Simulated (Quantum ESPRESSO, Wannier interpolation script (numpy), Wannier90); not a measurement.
# 1T ScF2 monolayer: anomalous Hall and Nernst conductivities from Wannier functions, part 3 of 3

How large a transverse current does the Berry curvature of 1T ScF2 monolayer drive, and how does it follow the filling?

Quantum ESPRESSO and Wannier90; PBE, plane waves, spinors with spin–orbit coupling; Wannier interpolation.

So far. Step 3 (Relaxation): Over 11 geometries the lattice constant goes from 3.191 to 3.225 Å and the thickness between the outer atoms from 2.34 to 2.29 Å; the total force ends at 0.19 eV/Å. Step 4 (Self-consistent run): The run ends ferromagnetic, in the typed pattern.

## 10. Berry-phase sums

Level of this step: Wannier interpolation of PBE plane-wave DFT on spinors with spin-orbit coupling, PseudoDojo norm-conserving fully relativistic potentials; rigid bands, intrinsic parts; majority spin along the axis (Wannier interpolation script (numpy)).

Now the model is summed over the zone. Several meshes show the convergence; the finer ones use the symmetry of the state to skip equivalent points.

A script takes Wannier90's subspace and gauge as they are, with no iterations of its own, and reads the exact spin matrices. Pairs of states closer than 0.02 eV are damped in the spin and orbital sums (the key broadening serves the optics alone). Meshes are rounded to multiples of the Wannier mesh, and the results are averaged over the point group, which imposes its zeros and equalities. The cell holds 15.6 Å along the normal, vacuum included. Logs give S/cm of that cell; tables and results give the sheet's conductance, and components with a current or field along the normal have no meaning. The axis is that of the majority spin, which the programs print as a positive magnetization.

The input, berry.in:

```
seed = w
model = wannier90
reduce_mesh = true
fermi_energy = 1.04916
temperature = 100
threads = 4
electrons = 17
moments = 0.000 0.000 0.525  -0.000 0.000 0.030  -0.000 0.000 0.030
meshes = 60 60 1  125 125 1  185 185 1
outer_window = -26.08 23.03
frozen_window = -26.08 3.3
broadening = 0.05
plane = -0.5 -0.5 -0.0  1 0 0  0 1 0
plane_points = 61
node_window = 0.2
node_mesh = 14
filled_bands = 17
```

The run is started by

```sh
> python berry.py berry.in
```

The log of the run:

```text
Wannier interpolation of Berry-phase quantities

 bands 94, functions 28, k-points 25 (5 5 1), neighbours 8
 states in the outer window: 84 to 93; frozen: 22 to 26
 subspace: Omega_I = 26.0307 A^2 [...]; least singular value of the projections 2.28e-12; [...]; share on the trial orbitals 0.9504
 total spread 32.5557 A^2
   n      centre (A)                     spread (A^2)
   1    0.0000    0.0000    7.8100     3.5515
   2    0.0000    0.0000    7.8099     3.7210
   3    0.0000    0.0000    7.8100     1.0688
   4    0.0000    0.0000    7.8100     1.0602
   5    0.0018    0.0069    7.8100     2.8897
   6   -0.0047   -0.0016    7.8101     3.2710
[...]
sums are averaged over 12 operations of the point group (6 with time reversal)
 Fermi level of the model for 17 electrons at 100 K: 1.0964 eV (+47 meV from the typed one)
 model ready after 1 s

 anomalous Hall conductivity at the Fermi level (S/cm)
   mesh            T = 0: yz          zx          xy    |  T: yz          zx          xy       seconds   points summed
   60   60    1          0.0         0.0         7.5  |         0.0         0.0         8.7       1.6      3600
  125  125    1          0.0         0.0         9.0  |         0.0         0.0        10.0       0.8      1625
  185  185    1          0.0         0.0         9.3  |         0.0         0.0         9.9       1.5      3325
 mesh 60 60 1: spin Hall z:xy x:yz y:zx      -3.2       0.2       0.2; orbital     214.2     -43.2    -298.7; Nernst   0.000   0.000  -0.059
 mesh 125 125 1: spin Hall z:xy x:yz y:zx      -4.6       0.3       0.4; orbital     220.9     -43.0    -299.5; Nernst   0.000   0.000  -0.032
 mesh 185 185 1: spin Hall z:xy x:yz y:zx      -4.6       0.3       0.4; orbital     221.2     -43.0    -299.7; Nernst   0.000   0.000  -0.031
 largest part removed by the averaging on the shifted mesh 60 60 1 (noise of model and mesh): ahc 0, shc 2, ohc 43

 at the Fermi level, T = 100 K: states below 17.000, density of states 1.224 /eV a cell
 anomalous Nernst conductivity yz zx xy (A/(m K)):     0.000     0.000    -0.031
 plasma energies xx yy zz (eV):    0.816    0.816    0.000
 spin moment of the model (muB):    0.000    0.000    0.937
 orbital moment about the atoms (muB):   0.0000   0.0000  -0.0118
 spin Hall conductivity ((hbar/e) S/cm); rows current, columns field
   x        -0.7        0.0        0.0
             0.0        0.7        0.3
             0.0       -0.4        0.0
   y         0.0        0.7       -0.3
             0.7        0.0        0.0
             0.4        0.0        0.0
   z         0.0       -4.6        0.0
             4.6        0.0        0.0
             0.0        0.0        0.0
 orbital (atom-centred) Hall conductivity ((hbar/e) S/cm); rows current, columns field
   x       113.9        0.0        0.0
             0.0     -113.9      -43.0
             0.0      299.7        0.0
   y         0.0     -113.9       43.0
          -113.9        0.0        0.0
          -299.7        0.0        0.0
   z         0.0      221.2        0.0
          -221.2        0.0        0.0
             0.0        0.0        0.0
[...]
curvature map on 61 x 61 points: largest |Omega| x y z (A^2)        0.1        0.1        6.1

 touching points of neighbouring bands within 0.2 eV: 0 found (0 s; the search isn't exhaustive)
    k (fractional)              lower band  E-EF (eV)  Chern number

 hybrid Wannier centres of the lowest 17 bands of the model
   normal  place   least direct gap (eV)   Chern number
   b3      0.0          0.002      not separated

 done after 8 s
```

Elapsed: 8.8 s, on 4 threads of Arm Neoverse V1, shared host; peak memory 0.19 GiB.

Counting electrons on the dense mesh moves the Fermi energy by +47 meV from the typed one; the mesh and smearing of the self-consistent run and the miss of the model all enter. All sums of the script use the moved value.

The model follows the run's bands within 1.5 eV of the Fermi energy to 23 meV r.m.s. and 158 meV at worst, inside the 50 and 400 meV that were set as limits.

On the meshes from coarse to fine the Hall conductance at 100 K reads 0.035, 0.040 and 0.040 e²/h. The value is small.

On the meshes from coarse to fine the spin Hall component z:xy at 100 K reads -0.013, -0.019 and -0.019 (hbar/e) e²/h. The value is small.

Table of hybrid Wannier centre by k along the second vector; 7 of 17 lines; values in fraction of the first vector:

```
k along the second vector      1      2      3      4      5      6      7
                    0.000  0.319  0.319  0.324  0.324  0.334  0.334  0.351
                    0.033   0.31  0.319  0.322  0.323  0.333  0.334  0.351
                    0.083  0.318  0.319  0.322  0.323  0.334  0.334   0.35
                    0.117  0.319   0.32  0.322  0.323  0.334  0.334   0.35
                    0.167  0.319  0.319  0.322  0.323  0.334  0.334  0.351
                    0.200  0.319  0.319  0.322  0.323  0.334  0.334  0.351
                    0.233  0.318  0.319  0.323  0.324  0.334  0.334  0.351
                    0.283  0.316   0.32  0.323  0.324  0.334  0.334  0.351
                    0.317  0.315   0.32  0.324  0.324  0.334  0.334  0.351
                    0.367  0.006  0.321  0.321  0.324  0.325  0.334  0.335
                    0.400  0.003  0.321  0.322  0.324  0.325  0.335  0.335
                    0.433  0.001  0.322  0.322  0.325  0.326  0.335  0.335
                    0.483      0  0.322  0.323  0.325  0.326  0.335  0.335
                    0.517  0.322  0.323  0.325  0.326  0.335  0.335  0.353
                    0.567  0.322  0.323  0.325  0.327  0.335  0.335  0.353
                    0.600  0.322  0.322  0.325  0.327  0.335  0.335  0.354
                    0.633  0.321  0.322  0.325  0.327  0.334  0.335  0.355
                    0.683  0.316  0.321  0.325  0.327  0.334  0.334  0.356
                    0.717  0.316   0.32  0.325  0.327  0.334  0.334  0.356
                    0.767  0.317  0.319  0.325  0.327  0.334  0.334  0.357
                    0.800  0.318  0.319  0.324  0.327  0.334  0.334  0.356
                    0.833  0.318  0.318  0.324  0.327  0.334  0.334  0.356
                    0.883  0.318  0.318  0.324  0.326  0.334  0.334  0.355
                    0.917  0.318  0.318  0.324  0.326  0.334  0.334  0.354
                    0.967  0.318  0.319  0.324  0.325  0.334  0.334  0.352
                    1.000  0.319  0.319  0.324  0.324  0.334  0.334  0.351
```

The lowest 17 bands of the model come within 2.4 meV of the next, too close against the model's miss for its index to be trusted.

T = 100 K, mesh [185, 185, 1]. The anomalous Hall conductivity, xy by shift of the Fermi energy, zero at the neutral filling:

```
shift of the Fermi energy (eV)  anomalous Hall conductivity, xy (e²/h)
                         -1.50                                       0
                         -1.40                                       0
                         -1.30                                       0
                         -1.20                                       0
                         -1.10                                       0
                         -1.00                                       0
                         -0.90                                       0
                         -0.80                                       0
                         -0.65                                  -0.002
                         -0.55                                  -0.004
                         -0.45                                  -0.006
                         -0.35                                  -0.006
                         -0.25                                   0.004
                         -0.15                                   0.017
                         -0.05                                   0.031
                          0.00                                    0.04
                          0.05                                   0.169
                          0.15                                  -0.454
                          0.25                                  -0.077
                          0.35                                  -0.027
                          0.45                                   0.029
                          0.55                                   0.567
                          0.65                                   0.167
                          0.80                                   0.457
                          0.90                                   0.431
                          1.00                                  -0.307
                          1.10                                  -0.013
                          1.20                                   0.826
                          1.30                                   0.079
                          1.40                                   0.009
                          1.50                                  -0.069
```

T = 100 K, mesh [185, 185, 1]. The spin Hall conductivity, z:xy by shift of the Fermi energy, zero at the neutral filling:

```
shift of the Fermi energy (eV)  spin Hall conductivity, z:xy ((hbar/e) e²/h)
                         -1.50                                         0.002
                         -1.35                                         0.002
                         -1.20                                         0.002
                         -1.05                                         0.002
                         -0.95                                         0.002
                         -0.80                                         0.002
                         -0.65                                         0.003
                         -0.50                                         0.004
                         -0.35                                         0.006
                         -0.20                                        -0.001
                         -0.05                                        -0.012
                          0.00                                        -0.019
                          0.05                                        -0.065
                          0.20                                         0.087
                          0.35                                         0.023
                          0.50                                         0.021
                          0.65                                         0.005
                          0.80                                         0.128
                          0.95                                         0.321
                          1.05                                         0.063
                          1.20                                         0.104
                          1.35                                         0.023
                          1.50                                         0.008
```

Sign(Ω) log10(1 + |Ω|/Å²), Ω along z of the filled states over k along [1.0, 0.0, 0.0] and k along [0.0, 1.0, 0.0].

Ten even steps from '0' (-0.612) to '9' (0.325), each cell a mean:
```
666666777666666666666777666666
666666677766666666666678766666
666666666666666666666679976666
666666666666666666666678677666
666666666666666666666779879777
777766666666666666667777777777
778776655556777666667777666667
677776554455677776666666666666
666766543222235777666666666666
666666654200554345556666666666
666666665431544442355666666666
666666666553244445134566666666
666666666555544455002456666666
666666666656777631222345667666
666666666656677775444455677776
666666777666666776555556677877
777777777666666666555666667777
677978977666666666655666666666
666776876666666666666666666666
666679976666666666666666666666
666667876666666666666776666666
666666777666666666666777666666
```
Columns: k along [1.0, 0.0, 0.0] from -0.5 to 0.5; rows upwards: k along [0.0, 1.0, 0.0] from -0.5 to 0.5.

## 11. Results

| Property | Result |
| --- | --- |
| state | ferromagnetic |
| anomalous Hall conductivity at 100 K, σ_xy | 0.04 e²/h |
| anomalous Nernst conductivity at 100 K | -0.049 nA/K, in doubt |
| spin Hall conductivity z:xy (spin:current,field) at 100 K | -0.019 (hbar/e) e²/h |
| Wannier functions | 28, miss along the path 23 meV r.m.s. near the Fermi energy |

What this shows: At 100 K the intrinsic Hall conductivity of the sheet is 0.04 e²/h (in doubt, see below). The spin Hall conductivity z:xy is -0.019 (hbar/e) e²/h. In doubt: the Hall value (a trial orbital is missing at some k-point), the Nernst value (not checked against a second model; a trial orbital is missing at some k-point) and the spin Hall value (a trial orbital is missing at some k-point). A shift of the Fermi energy by ±0.1 eV moves the largest component between -0.206 and 0.169 e²/h, so doping, disorder or another functional can change it much. The curvature on the map reaches about 6.1 Å². In the results only the spin Hall component with the spin along the moments is given; where spin–orbit splittings are small, it also hangs on the damping of close pairs (0.02 eV here). Only the intrinsic part is computed; wherever there are carriers, scattering adds side-jump and skew parts of either sign. The typed magnetic state was kept; it was not shown to be the lowest, and a real sample may order otherwise. Without a Hubbard U, semilocal functionals describe the d shells of such compounds poorly.

[Logs and program files are shortened in this print: banners, set-up blocks, solver, clock and traceback lines can be left out without a mark of their own.]

[Logs are printed without paths, hosts, clocks, repeated set-up lines and the standing remarks that a program may print on its own settings, such as how far it seeks lower states.]

[Hosts, paths, dates, database ids (printed as entryN), source tags and the programs' standing remarks are cut or masked in the printed files.]

[Where a cell is said to come from a database of computed structures, the database is the Materials Project.]

[Lattice constants of own cells that a recipe calls measured were typed without a cited source.]

[This study's Quantum ESPRESSO runs used version 7.5.]
